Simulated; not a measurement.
# 1 ML Cr on Pd(111), fcc site, 3 substrate layers: parallel and opposed starts

Does 1 ML Cr on Pd(111), fcc site, 3 substrate layers prefer parallel or opposed moments?

Calculated with an electronic-structure code; PBE; plane-wave spin-polarised DFT, collinear, PAW, relaxation of atoms; PAW set soft_1.

In doubt: couplings from runs with rigid moments are approximate, which bears on exchange couplings and what follows from them.

## (1) The starting structure

The cell holds 4 atoms: 3 Pd and 1 Cr. Its edges and angles: a = 2.753 Å, b = 2.753 Å, c = 20.624 Å, α = 90.0°, β = 90.0°, γ = 120.0°. pseudomorphic film on a typed substrate lattice, hard-sphere layer spacings, unrelaxed, 14 A of vacuum. Vacuum lies along c.

## (2) A first, coarse relaxation

The atoms that the input leaves free are moved downhill until their forces fall under the threshold; the cell stays fixed.

File input.yaml:

```yaml
crystal:
  lattice:
    - [2.752767, 0.0, 0.0]
    - [-1.376383, 2.383966, 0.0]
    - [0.0, 0.0, 20.623738]
  atoms:
    - { symbol: Pd, position: [0.0, 0.0, 0.339415] }
    - { symbol: Pd, position: [0.666667, 0.333333, 0.448397] }
    - { symbol: Pd, position: [0.333333, 0.666667, 0.55738] }
    - { symbol: Cr, position: [0.0, 0.0, 0.660585], spin: 2.5 }
magnetization:
  spin_polarized: true
kpoints:
  mp_grid: { grid: [10, 10, 1] }
hamiltonian:
  xc: pbe
  pseudopotentials: { kind: paw, paw: { folder: soft_1 } }
scf:
  occupations: { method: fermi_dirac, width: 0.1 }
  lower_state_search: "off"
relax:
  adjacent_minimum: "off"
  f_tol: 0.05
  max_steps: 40
```

The run is started by

```console
dft run input.yaml --threads 4 --pin off --max-ram 8192MiB --backend cpu --events-out ev --progress --plain --runs-dir out
```

Numbers of over 12 decimals in the logs are rounded to 6 here.

The log of the run:

```text
Warning: the atoms were moved onto the symmetric positions of the space group found under crystal.symmetry.tolerance 1.0e-5 (fractional; no operation is sought that the atoms, as they stand in a round, miss by more than twice it, and no atom is moved by as much as it), and the run uses the moved positions. Before a round's move an operation carried an atom to 2.75e-6 Å from where it should land, the largest such dist [...]
Engine: dft, aarch64-unknown-linux-gnu
Pseudopotentials: kind: paw
Pseudopotential: Pd, paw, valence charge 18, recommended cutoff 420 eV (normal), soft_1/Pd.paw
Pseudopotential: Cr, paw, valence charge 14, recommended cutoff 420 eV (normal), soft_1/Cr.paw
Functional definition: PBE
  parameter kappa = 0.804
  parameter beta = 0.066725
  exchange = pbe_x(kappa = kappa, mu = beta*pi^2/3)
  correlation = pbe_c(beta = beta)
Crystal: 4 atoms, lattice volume = 135.343 Å³
Basis set: ecut = 420 eV, 2643 PW (Γ), exchange–correlation on 40×40×288 points (8 copies of the dense FFT grid, shifted against one another)
Bands: 43, of which v1, the nominal top of the filled ones, is band 34 counted from 1 (33 counted from 0)
Symmetry: 6 space group operations
Space group: P3m1 (ITA 156), of the structure as read, at distance tolerance 5.1e-5 Å
Magnetic group: BNS 156.49 (UNI 1279), of the structure as read, at distance tolerance 5.1e-5 Å
k-points: 14 of 100 (time reversal used)
Non-local potential: Pd, projectors of the file, l = 0: 2, l = 1: 2, l = 2: 2, l = 3: 1
Non-local potential: Cr, projectors of the file, l = 0: 3, l = 1: 2, l = 2: 3, l = 3: 1
PAW form: soft (Blöchl's): semilocal exchange-correlation on the pseudo side does not see the compensation charge
PAW one-centre angular grid: Pd, 590 points (default); XC on 64 Gauss nodes
PAW one-centre angular grid: Cr, 590 points (default); XC on 64 Gauss nodes
Initial density: superposition of atomic densities (neutral atoms: chi_scale 0, normalization atom)
Starting moments: Σ|m| = 2.5 μB on 1 of 4 sites
Initial wavefunctions: pseudopotential atomic-orbital guess
Functional: x = pbe(κ = 0.804, μ = 0.219515), c = pbe(β = 0.066725)
SCF iter   1: F=—  HF=-24301.072164 eV  |F-HF|=—  |Δ(HF+E_count)|=         —  Δρ=9.27e-2 (↑8.22e-2 ↓9.27e-2)  dr2=2.83e2  dr2_m=2.30e-1  M=2.183 μB ∫|m|=2.358 μB  β_m=0.30  ethr=3.10e-3  ⟨swp⟩=7.9  Hψ=4951  notcnv=0
preconditioner: auto → LDOS  [metal: Δε(μ)=0.026 eV  Ē_g=5.647 eV  σ=0.100 eV  W_gap=0.06  n_scr=14 (ndim 8)  ℏωp=19.2 eV  f_vac=0.517  D(μ)=6.80/eV (n_scr^D=72)]
spin=Collinear: LDOS preconditioning applied to the charge; magnetization (m = ρ↑ − ρ↓) channel mixes plain (no charge-response kernel on spin).
SCF iter   2: F=—  HF=-24295.686974 eV  |F-HF|=—  |Δ(HF+E_count)|=    5.39e0  Δρ=5.59e-2 (↑5.46e-2 ↓5.59e-2)  dr2=1.18e2  dr2_m=4.53e-2  M=2.251 μB ∫|m|=2.500 μB  β_m=1.00  ethr=3.10e-3  ⟨swp⟩=2.7  Hψ=2558  notcnv=0  defer=15
SCF iter   3: F=—  HF=-24294.536896 eV  |F-HF|=—  |Δ(HF+E_count)|=    1.15e0  Δρ=1.67e-2 (↑1.64e-2 ↓1.67e-2)  dr2=5.55e0  dr2_m=1.03e-1  M=2.546 μB ∫|m|=2.796 μB  β_m=1.00  ethr=3.10e-3  ⟨swp⟩=2.6  Hψ=2137  notcnv=0  defer=14
SCF iter   4: F=—  HF=-24294.431475 eV  |F-HF|=—  |Δ(HF+E_count)|=   1.05e-1  Δρ=8.85e-3 (↑8.85e-3 ↓5.93e-3)  dr2=3.97e-1  dr2_m=1.79e-2  M=2.746 μB ∫|m|=3.069 μB  β_m=1.00  ethr=3.10e-3  ⟨swp⟩=2.1  Hψ=1703  notcnv=0  defer=19
SCF iter   5: F=—  HF=-24294.430909 eV  |F-HF|=—  |Δ(HF+E_count)|=   5.67e-4  Δρ=2.74e-3 (↑2.52e-3 ↓2.74e-3)  dr2=1.17e-1  dr2_m=1.07e-3  M=2.797 μB ∫|m|=3.141 μB  β_m=0.30  ethr=5.84e-4  ⟨swp⟩=2.2  Hψ=1652  notcnv=0  defer=20
Mixer restart at iter 5: flushing history
spin-set hold released at iteration 5 (site moments contracting): the magnetisation degrees of freedom join the quasi-Newton model from the next iteration; the mixer history was flushed
SCF iter   6: F=—  HF=-24294.436800 eV  |F-HF|=—  |Δ(HF+E_count)|=   5.89e-3  Δρ=2.08e-3 (↑1.70e-3 ↓2.08e-3)  dr2=1.79e-2  dr2_m=3.08e-3  M=2.834 μB ∫|m|=3.194 μB  β_m=0.65  ethr=1.72e-4  ⟨swp⟩=1.8  Hψ=1415  notcnv=0  defer=20
SCF iter   7: F=—  HF=-24294.447070 eV  |F-HF|=—  |Δ(HF+E_count)|=   1.03e-2  Δρ=3.52e-3 (↑3.52e-3 ↓1.16e-3)  dr2=4.51e-2  dr2_m=6.29e-3  M=2.904 μB ∫|m|=3.302 μB  β_m=0.53  ethr=2.64e-5  ⟨swp⟩=2.0  Hψ=1652  notcnv=0  defer=20
SCF iter   8: F=—  HF=-24294.450691 eV  |F-HF|=—  |Δ(HF+E_count)|=   3.62e-3  Δρ=2.28e-3 (↑2.28e-3 ↓4.51e-4)  dr2=2.82e-2  dr2_m=1.77e-3  M=2.955 μB ∫|m|=3.395 μB  β_m=0.57  ethr=2.64e-5  ⟨swp⟩=1.7  Hψ=1265  notcnv=0  defer=21
SCF iter   9: F=—  HF=-24294.450890 eV  |F-HF|=—  |Δ(HF+E_count)|=   1.99e-4  Δρ=4.76e-4 (↑4.76e-4 ↓2.58e-4)  dr2=2.29e-3  dr2_m=6.49e-5  M=2.969 μB ∫|m|=3.434 μB  β_m=0.65  ethr=2.64e-5  ⟨swp⟩=1.1  Hψ=1195  notcnv=0  defer=21
SCF iter  10: F=—  HF=-24294.451023 eV  |F-HF|=—  |Δ(HF+E_count)|=   1.33e-4  Δρ=1.64e-4 (↑1.64e-4 ↓1.47e-4)  dr2=7.83e-5  dr2_m=2.54e-5  M=2.967 μB ∫|m|=3.445 μB  β_m=0.82  ethr=3.37e-6  ⟨swp⟩=1.8  Hψ=1474  notcnv=0  defer=21
SCF iter  11: F=-24294.451047 eV  HF=-24294.451072 eV  |F-HF|=2.50e-5  |Δ(HF+E_count)|=   4.84e-5  Δρ=6.28e-5 (↑5.96e-5 ↓6.28e-5)  dr2=2.82e-5  dr2_m=3.56e-6  M=2.964 μB ∫|m|=3.454 μB  ethr=9.19e-8  ⟨swp⟩=4.6  Hψ=3865  notcnv=0
SCF 1 converged in 11 iterations: F = -24294.451047 eV  dr2 = 2.82e-5
[...]
relax step   1: F+E_penalty+E_count = -24294.45104656 eV  Δ(F+E_penalty+E_count) = +0.000e0 eV  max|allowed force component| = 5.369e-1 eV/Å  Δτ_max = 0.0000 Å  (11 SCF iters, dr2 threshold 6.25e-5 eV, accepted)
[...]
relax step   2: F+E_penalty+E_count = -24294.47953365 eV  Δ(F+E_penalty+E_count) = -2.849e-2 eV  max|allowed force component| = 1.657e-1 eV/Å  Δτ_max = 0.1434 Å  (10 SCF iters, dr2 threshold 1.80e-5 eV, accepted)
[...]
relax step   3: F+E_penalty+E_count = -24294.48583811 eV  Δ(F+E_penalty+E_count) = -6.304e-3 eV  max|allowed force component| = 3.422e-2 eV/Å  Δτ_max = 0.0537 Å  (13 SCF iters, accepted)
SCF converged after 13 iterations
Magnetization: 2.9963 μB (35.4981 up, 32.5019 down)
Absolute magnetization: 3.4001 μB (∫|ρ↑−ρ↓|, with the PAW one-centre terms)
Spin contamination: 0.3811 ħ² per cell (⟨S²⟩ above its minimum at these occupations)
Per-site moments (μB) at R_I (Å): [(-0.058264, 1.135516), (-0.107770, 1.135516), (0.051606, 1.090387), (2.678229, 1.090387)]
Free energy (F): -24294.485838 eV
Harris-Foulkes:  -24294.485838 eV  (|F-HF|=2.68e-8)
Internal energy: -24294.258127 eV  (E = F + TS)
E sigma→0 (E₀):  -24294.371982 eV
Entropy (-TS):   -0.227712 eV (-56.928 meV/atom)
Fermi energy:    5.428103 eV
--- Per-component energies (eV) ---
  E_band       = -1515.592775
  E_kinetic    = 1644.469933
  E_local      = -80985.040629  (includes V_loc(G=0)·N_el)
  E_nonlocal   = 1159.836260
  E_hartree    = 39444.856149
  E_xc         = -527.920441
  E_vxc        = -668.154579  (∫ρ·V_xc dr)
  E_paw        = -12655.470603  (= ΣΔE_a)
  E_vpaw       = -1556.421491  (= ΣTr[D̂ρ^β])
  E_aug_tail   = 0.001590  (compensation charges beyond the density's cutoff)
  E_ewald      = 27625.009615
  E_smearing   = -0.227712  (= −TS)
  E_closure    = -0.000000  (closes the sum)
  Σ components = -24294.485838   (vs F -24294.485838, Δ=0.00e0)
--- Forces (eV/Å), atoms counted from 1 ---
  atom   1  Pd    -0.00000000    -0.00000000    -0.01608922
  atom   2  Pd    -0.00000000     0.00000000    -0.00779009
  atom   3  Pd     0.00000000     0.00000000     0.03421596
  atom   4  Cr     0.00000000     0.00000000    -0.01035819
  max |Σ_I F_I| component: 2.16e-5 eV/Å
--- Relaxed structure (3 steps of the walk, 3 accepted, 0 SCFs on fresh bases) ---
  F+E_penalty+E_count = -24294.48583811 eV   max|allowed force component| = 3.422e-2 eV/Å
  atoms:
    - { symbol: Pd, position: [-6.967014584923936e-19, 6.967012054011009e-19, 0.335063] }
    - { symbol: Pd, position: [0.666667, 0.333333, 0.447136] }
    - { symbol: Pd, position: [0.333333, 0.666667, 0.560581] }
    - { symbol: Cr, position: [3.8620821819969893e-19, -3.8620807790153054e-19, 0.662998] }
```

It took 14 s on 4 threads of Arm Neoverse V1, shared host; peak memory 0.48 GiB.

The steps of the relaxation:

| step | energy less that of the first step (eV) | largest force component (eV/Å) |
| --- | --- | --- |
| 1 | 0.0000 | 0.5369 |
| 2 | -0.0285 | 0.1657 |
| 3 | -0.0348 | 0.0342 |

The run keeps the 6 symmetry operations that it works with, so distortions that break them were not tested.

The atoms that moved most (Å):

| atom | dx | dy | dz | length |
| --- | --- | --- | --- | --- |
| Pd1 | 0.000 | 0.000 | -0.090 | 0.090 |
| Pd3 | 0.000 | 0.000 | 0.066 | 0.066 |
| Cr4 | 0.000 | 0.000 | 0.050 | 0.050 |
| Pd2 | 0.000 | 0.000 | -0.026 | 0.026 |

The relaxed structure:

```xyz
4
Lattice="2.7528 0.0000 0.0000 -1.3764 2.3840 0.0000 0.0000 0.0000 20.6237" Properties=species:S:1:pos:R:3
Pd    0.0000    0.0000    6.9102
Pd    1.3764    0.7947    9.2216
Pd    0.0000    1.5893   11.5613
Cr    0.0000    0.0000   13.6735
```

The relaxation ends 8.7 meV an atom lower, with a largest force component of 0.034 eV/Å.

## (3) Relaxing the structure

Starting from the last geometry, the atoms are relaxed further.

input.yaml, the sections that differ from step 2:

```yaml
crystal:
  lattice:
    - [2.75276691, -2.9e-07, 0.0]
    - [-1.37638321, 2.38396622, 0.0]
    - [0.0, 0.0, 20.623738]
  atoms:
    - { symbol: Pd, position: [0.0, 0.0, 0.33506268] }
    - { symbol: Pd, position: [0.66666667, 0.33333333, 0.44713568] }
    - { symbol: Pd, position: [0.33333333, 0.66666667, 0.56058098] }
    - { symbol: Cr, position: [0.0, 0.0, 0.66299765], spin: 2.5 }
kpoints:
  mp_grid: { grid: [14, 14, 1] }
relax:
  adjacent_minimum: "off"
  f_tol: 0.01
  max_steps: 60
# magnetization, hamiltonian, scf: as in step 2
```

The log of the run:

```text
[...]
Crystal: 4 atoms, lattice volume = 135.343 Å³
Basis set: ecut = 420 eV, 2643 PW (Γ), exchange–correlation on 40×40×288 points (8 copies of the dense FFT grid, shifted against one another)
Bands: 43, of which v1, the nominal top of the filled ones, is band 34 counted from 1 (33 counted from 0)
Symmetry: 6 space group operations
[...]
k-points: 24 of 196 (time reversal used)
[...]
Starting moments: Σ|m| = 2.5 μB on 1 of 4 sites
[...]
SCF iter   1: F=—  HF=-24301.022663 eV  |F-HF|=—  |Δ(HF+E_count)|=         —  Δρ=9.18e-2 (↑8.11e-2 ↓9.18e-2)  dr2=2.75e2  dr2_m=2.37e-1  M=2.196 μB ∫|m|=2.368 μB  β_m=0.30  ethr=3.10e-3  ⟨swp⟩=7.8  Hψ=8444  notcnv=0
[...]
SCF iter  15: F=-24294.473197 eV  HF=-24294.473198 eV  |F-HF|=1.45e-6  |Δ(HF+E_count)|=   5.21e-7  Δρ=1.56e-5 (↑1.56e-5 ↓8.17e-6)  dr2=1.71e-6  dr2_m=9.40e-8  M=2.949 μB ∫|m|=3.460 μB  ethr=3.68e-9  ⟨swp⟩=4.6  Hψ=6557  notcnv=0
SCF 1 converged in 15 iterations: F = -24294.473197 eV  dr2 = 1.71e-6
[...]
relax step   1: F+E_penalty+E_count = -24294.47319671 eV  Δ(F+E_penalty+E_count) = +0.000e0 eV  max|allowed force component| = 2.270e-2 eV/Å  Δτ_max = 0.0000 Å  (15 SCF iters, dr2 threshold 2.50e-6 eV, accepted)
[...]
relax step   2: F+E_penalty+E_count = -24294.47322896 eV  Δ(F+E_penalty+E_count) = -3.225e-5 eV  max|allowed force component| = 1.186e-2 eV/Å  Δτ_max = 0.0077 Å  (9 SCF iters, accepted)
[...]
relax step   3: F+E_penalty+E_count = -24294.47326409 eV  Δ(F+E_penalty+E_count) = -3.513e-5 eV  max|allowed force component| = 3.880e-4 eV/Å  Δτ_max = 0.0035 Å  (7 SCF iters, accepted)
SCF converged after 7 iterations
Magnetization: 2.9496 μB (35.4748 up, 32.5252 down)
Absolute magnetization: 3.4663 μB (∫|ρ↑−ρ↓|, with the PAW one-centre terms)
[...]
Per-site moments (μB) at R_I (Å): [(-0.077921, 1.135516), (-0.142199, 1.135516), (0.043830, 1.089987), (2.688764, 1.089987)]
Free energy (F): -24294.473264 eV
[...]
Internal energy: -24294.239112 eV  (E = F + TS)
E sigma→0 (E₀):  -24294.356188 eV
Entropy (-TS):   -0.234152 eV (-58.538 meV/atom)
Fermi energy:    5.430717 eV
[...]
--- Forces (eV/Å), atoms counted from 1 ---
  atom   1  Pd     0.00000000    -0.00000000     0.00019972
  atom   2  Pd    -0.00000000    -0.00000000    -0.00040082
  atom   3  Pd     0.00000000     0.00000000     0.00032682
  atom   4  Cr     0.00000000     0.00000000    -0.00017695
  max |Σ_I F_I| component: 5.12e-5 eV/Å
--- Relaxed structure (3 steps of the walk, 3 accepted, 0 SCFs on fresh bases) ---
  F+E_penalty+E_count = -24294.47326409 eV   max|allowed force component| = 3.880e-4 eV/Å
  atoms:
    - { symbol: Pd, position: [0, 0, 0.334858] }
    - { symbol: Pd, position: [0.666667, 0.333333, 0.447083] }
    - { symbol: Pd, position: [0.333333, 0.666667, 0.560739] }
    - { symbol: Cr, position: [0, 0, 0.663097] }
```

Wall time 19 s (4 threads); peak memory 0.54 GiB; 74 s of CPU time.

Hardly anything moved in the relaxation; the energy changed by under 0.2 meV an atom.

## (4) Start 1: ferro +

A self-consistent run from these starting moments shows which magnetic state they lead to.

All moments start parallel, the simplest order.

input.yaml, the sections that differ from step 3:

```yaml
crystal:
  lattice:
    - [2.75276691, -2.9e-07, 0.0]
    - [-1.37638321, 2.38396622, 0.0]
    - [0.0, 0.0, 20.623738]
  atoms:
    - { symbol: Pd, position: [0.0, 0.0, 0.33485802] }
    - { symbol: Pd, position: [0.66666667, 0.33333333, 0.44708254] }
    - { symbol: Pd, position: [0.33333333, 0.66666667, 0.56073925] }
    - { symbol: Cr, position: [0.0, 0.0, 0.66309718], spin: 2.5 }
checkpoint:
  write: ground.run
  compress: false
  write_wavefunctions: false
  write_every: 100000
# magnetization, kpoints, hamiltonian, scf: as in step 3
# relax: removed
```

The log of the run:

```text
[...]
Crystal: 4 atoms, lattice volume = 135.343 Å³
Basis set: ecut = 420 eV, 2643 PW (Γ)
Bands: 43, of which v1, the nominal top of the filled ones, is band 34 counted from 1 (33 counted from 0)
Symmetry: 6 space group operations
[...]
k-points: 24 of 196 (time reversal used)
[...]
Starting moments: Σ|m| = 2.5 μB on 1 of 4 sites
[...]
SCF iter   1: F=—  HF=-24301.019222 eV  |F-HF|=—  |Δ(HF+E_count)|=         —  Δρ=9.18e-2 (↑8.11e-2 ↓9.18e-2)  dr2=2.75e2  dr2_m=2.37e-1  M=2.197 μB ∫|m|=2.368 μB  β_m=0.30  ethr=3.10e-3  ⟨swp⟩=7.8  Hψ=8388  notcnv=0
[...]
SCF iter  18: F=-24294.473232 eV  HF=-24294.473232 eV  |F-HF|=3.14e-9  |Δ(HF+E_count)|=   8.49e-9  Δρ=2.20e-6 (↑2.20e-6 ↓1.62e-6)  dr2=1.26e-8  dr2_m=3.56e-9  M=2.950 μB ∫|m|=3.457 μB  ethr=1.47e-10  ⟨swp⟩=2.7  Hψ=4280  notcnv=0
SCF 1 converged in 18 iterations: F = -24294.473232 eV  dr2 = 1.26e-8
[...]
SCF converged after 18 iterations
Magnetization: 2.9496 μB (35.4748 up, 32.5252 down)
Absolute magnetization: 3.4666 μB (∫|ρ↑−ρ↓|, with the PAW one-centre terms)
[...]
Per-site moments (μB) at R_I (Å): [(-0.078004, 1.135516), (-0.142260, 1.135516), (0.043832, 1.089987), (2.688829, 1.089987)]
Free energy (F): -24294.473232 eV
[...]
Internal energy: -24294.239090 eV  (E = F + TS)
E sigma→0 (E₀):  -24294.356161 eV
Entropy (-TS):   -0.234142 eV (-58.535 meV/atom)
Fermi energy:    5.430865 eV
[...]
```

The job ended after 9.7 s (4 threads; peak memory 0.5 GiB).

In the SCF lines HF is the Harris–Foulkes energy and dr2 the Hartree energy of the density residual, in eV; the loop may stop once dr2 is under the threshold and the program's other checks hold. Hψ counts applications of the Hamiltonian.

Site moment by atom:

```
atom  site moment (μB)
 Pd1             -0.08
 Pd2             -0.14
 Pd3              0.04
 Cr4              2.69
```

The run ends ferromagnetic, with moments up to 2.69 μB.

## (5) Start 2: antiferro q=(0,1/2,0) +−

Wavevectors q are in fractions of the reciprocal vectors of the first cell as typed.

Opposed moments come next; the k mesh has the same density, so that energies compare.

This order needs a doubled cell of 8 atoms.

input.yaml, the sections that differ from step 4:

```yaml
crystal:
  lattice:
    - [2.75276691, -2.9e-07, 0.0]
    - [-2.75276642, 4.76793244, 0.0]
    - [0.0, 0.0, 20.623738]
  atoms:
    - { symbol: Pd, position: [0.0, 0.0, 0.33485802] }
    - { symbol: Pd, position: [0.0, 0.5, 0.33485802] }
    - { symbol: Pd, position: [0.66666667, 0.166666665, 0.44708254] }
    - { symbol: Pd, position: [0.66666667, 0.666666665, 0.44708254] }
    - { symbol: Pd, position: [0.33333333, 0.333333335, 0.56073925] }
    - { symbol: Pd, position: [0.33333333, 0.833333335, 0.56073925] }
    - { symbol: Cr, position: [0.0, 0.0, 0.66309718], spin: 2.5 }
    - { symbol: Cr, position: [0.0, 0.5, 0.66309718], spin: -2.5 }
kpoints:
  mp_grid: { grid: [14, 7, 1] }
# magnetization, hamiltonian, scf, checkpoint: as in step 4
```

The log of the run:

```text
[...]
Crystal: 8 atoms, lattice volume = 270.687 Å³
Basis set: ecut = 420 eV, 5279 PW (Γ)
Bands: 85, of which v1, the nominal top of the filled ones, is band 68 counted from 1 (67 counted from 0)
Symmetry: 2 space group operations
[...]
k-points: 32 of 98 (time reversal used)
[...]
Starting moments: Σ|m| = 5 μB on 2 of 8 sites
Starting magnetic order: antiferromagnet; a translation exchanges its spin sublattices: spin-degenerate at every k-point
[...]
SCF iter   1: F=—  HF=-48602.076279 eV  |F-HF|=—  |Δ(HF+E_count)|=         —  Δρ=8.10e-2 (↑8.10e-2 ↓8.10e-2)  dr2=4.28e2  dr2_m=6.95e-1  M=0.000 μB ∫|m|=4.625 μB  β_m=0.30  ethr=3.10e-3  ⟨swp⟩=6.6  Hψ=10398  notcnv=0  defer=23
[...]
SCF iter  15: F=-48589.853375 eV  HF=-48589.853375 eV  |F-HF|=2.36e-8  |Δ(HF+E_count)|=   5.13e-7  Δρ=1.60e-6 (↑1.60e-6 ↓1.60e-6)  dr2=4.51e-8  dr2_m=1.84e-9  M=0.000 μB ∫|m|=7.221 μB  ethr=7.35e-11  ⟨swp⟩=2.3  Hψ=7580  notcnv=0
SCF 1 converged in 15 iterations: F = -48589.853375 eV  dr2 = 4.51e-8
[...]
SCF converged after 15 iterations
Magnetization: 0.0000 μB (68.0000 up, 68.0000 down)
Absolute magnetization: 7.2444 μB (∫|ρ↑−ρ↓|, with the PAW one-centre terms)
[...]
Per-site moments (μB) at R_I (Å): [(0.00298897, 1.135516), (-0.00298897, 1.135516), (0.037968, 1.135516), (-0.037968, 1.135516), (0.00441711, 1.089987), (-0.00441711, 1.089987), (3.112555, 1.089987), (-3.112555, 1.089987)]
Free energy (F): -48589.853375 eV
[...]
Internal energy: -48589.472149 eV  (E = F + TS)
E sigma→0 (E₀):  -48589.662762 eV
Entropy (-TS):   -0.381227 eV (-47.653 meV/atom)
Fermi energy:    5.283186 eV
[...]
```

Wall time 24 s (4 threads); peak memory 1.2 GiB.

Site moment by atom:

| atom | site moment (μB) |
| --- | --- |
| Pd1 | 0.00 |
| Pd2 | 0.00 |
| Pd3 | 0.04 |
| Pd4 | -0.04 |
| Pd5 | 0.00 |
| Pd6 | 0.00 |
| Cr7 | 3.11 |
| Cr8 | -3.11 |

The run ends antiferromagnetic, with moments up to 3.11 μB, 113 meV an atom below the first run in free energy.

## (6) The states side by side

Lowest of the starts tried; no proof of the ground state. Ranking, by row:

| typed order | final state | order kept | energy over the lowest (meV an atom) | energy (meV a magnetic atom) | largest moment (μB) | net moment (μB a cell) | atoms |
| --- | --- | --- | --- | --- | --- | --- | --- |
| antiferro q=(0,1/2,0) +- | antiferromagnetic | yes | 0 | 0 | 3.113 | 0 | 8 |
| ferro + | ferromagnetic | yes | 113.4 | 453.5 | 2.689 | 2.95 | 4 |

## (7) What came out

| Property | Result |
| --- | --- |
| lowest state found | antiferromagnetic (typed antiferro q=(0,1/2,0) +−) |
| largest site moment in that state | 3.11 μB |
| net moment a cell in that state | 0 μB |
| next state | ferromagnetic, 453 meV a magnetic atom higher |

In words: Of the runs that finished, the antiferromagnetic state from the start «antiferro q=(0,1/2,0) +−» lies lowest, with moments up to 3.11 μB, 453 meV a magnetic atom below the next, a ferromagnetic state. A coupling run on the lowest state with moments reads a negative rotation (-0.75 meV a cell at q = (0.09, -0.09, 0.00) of its cell, a point of a coarse mesh), so another order, collinear or not, may lie lower; for orders in the ranking the self-consistent energies outweigh this reading.

Caveats: Only free energies at a smearing of 0.1 eV are compared; with states at the Fermi level the differences shift at zero width. Only the starts of this study were tried; further patterns, canted and longer-period orders are not in the ranking. The program's own search for lower states was off in the run that this rests on.

[Logs and program files are shortened in this print: banners, set-up blocks, solver, clock and traceback lines can be left out without a mark of their own.]

[Logs are printed without paths, hosts, clocks, repeated set-up lines and the standing remarks that a program may print on its own settings, such as how far it seeks lower states.]

[Hosts, paths, dates, database ids (printed as entryN), source tags and the programs' standing remarks are cut or masked in the printed files.]

[Where a cell is said to come from a database of computed structures, the database is the Materials Project.]
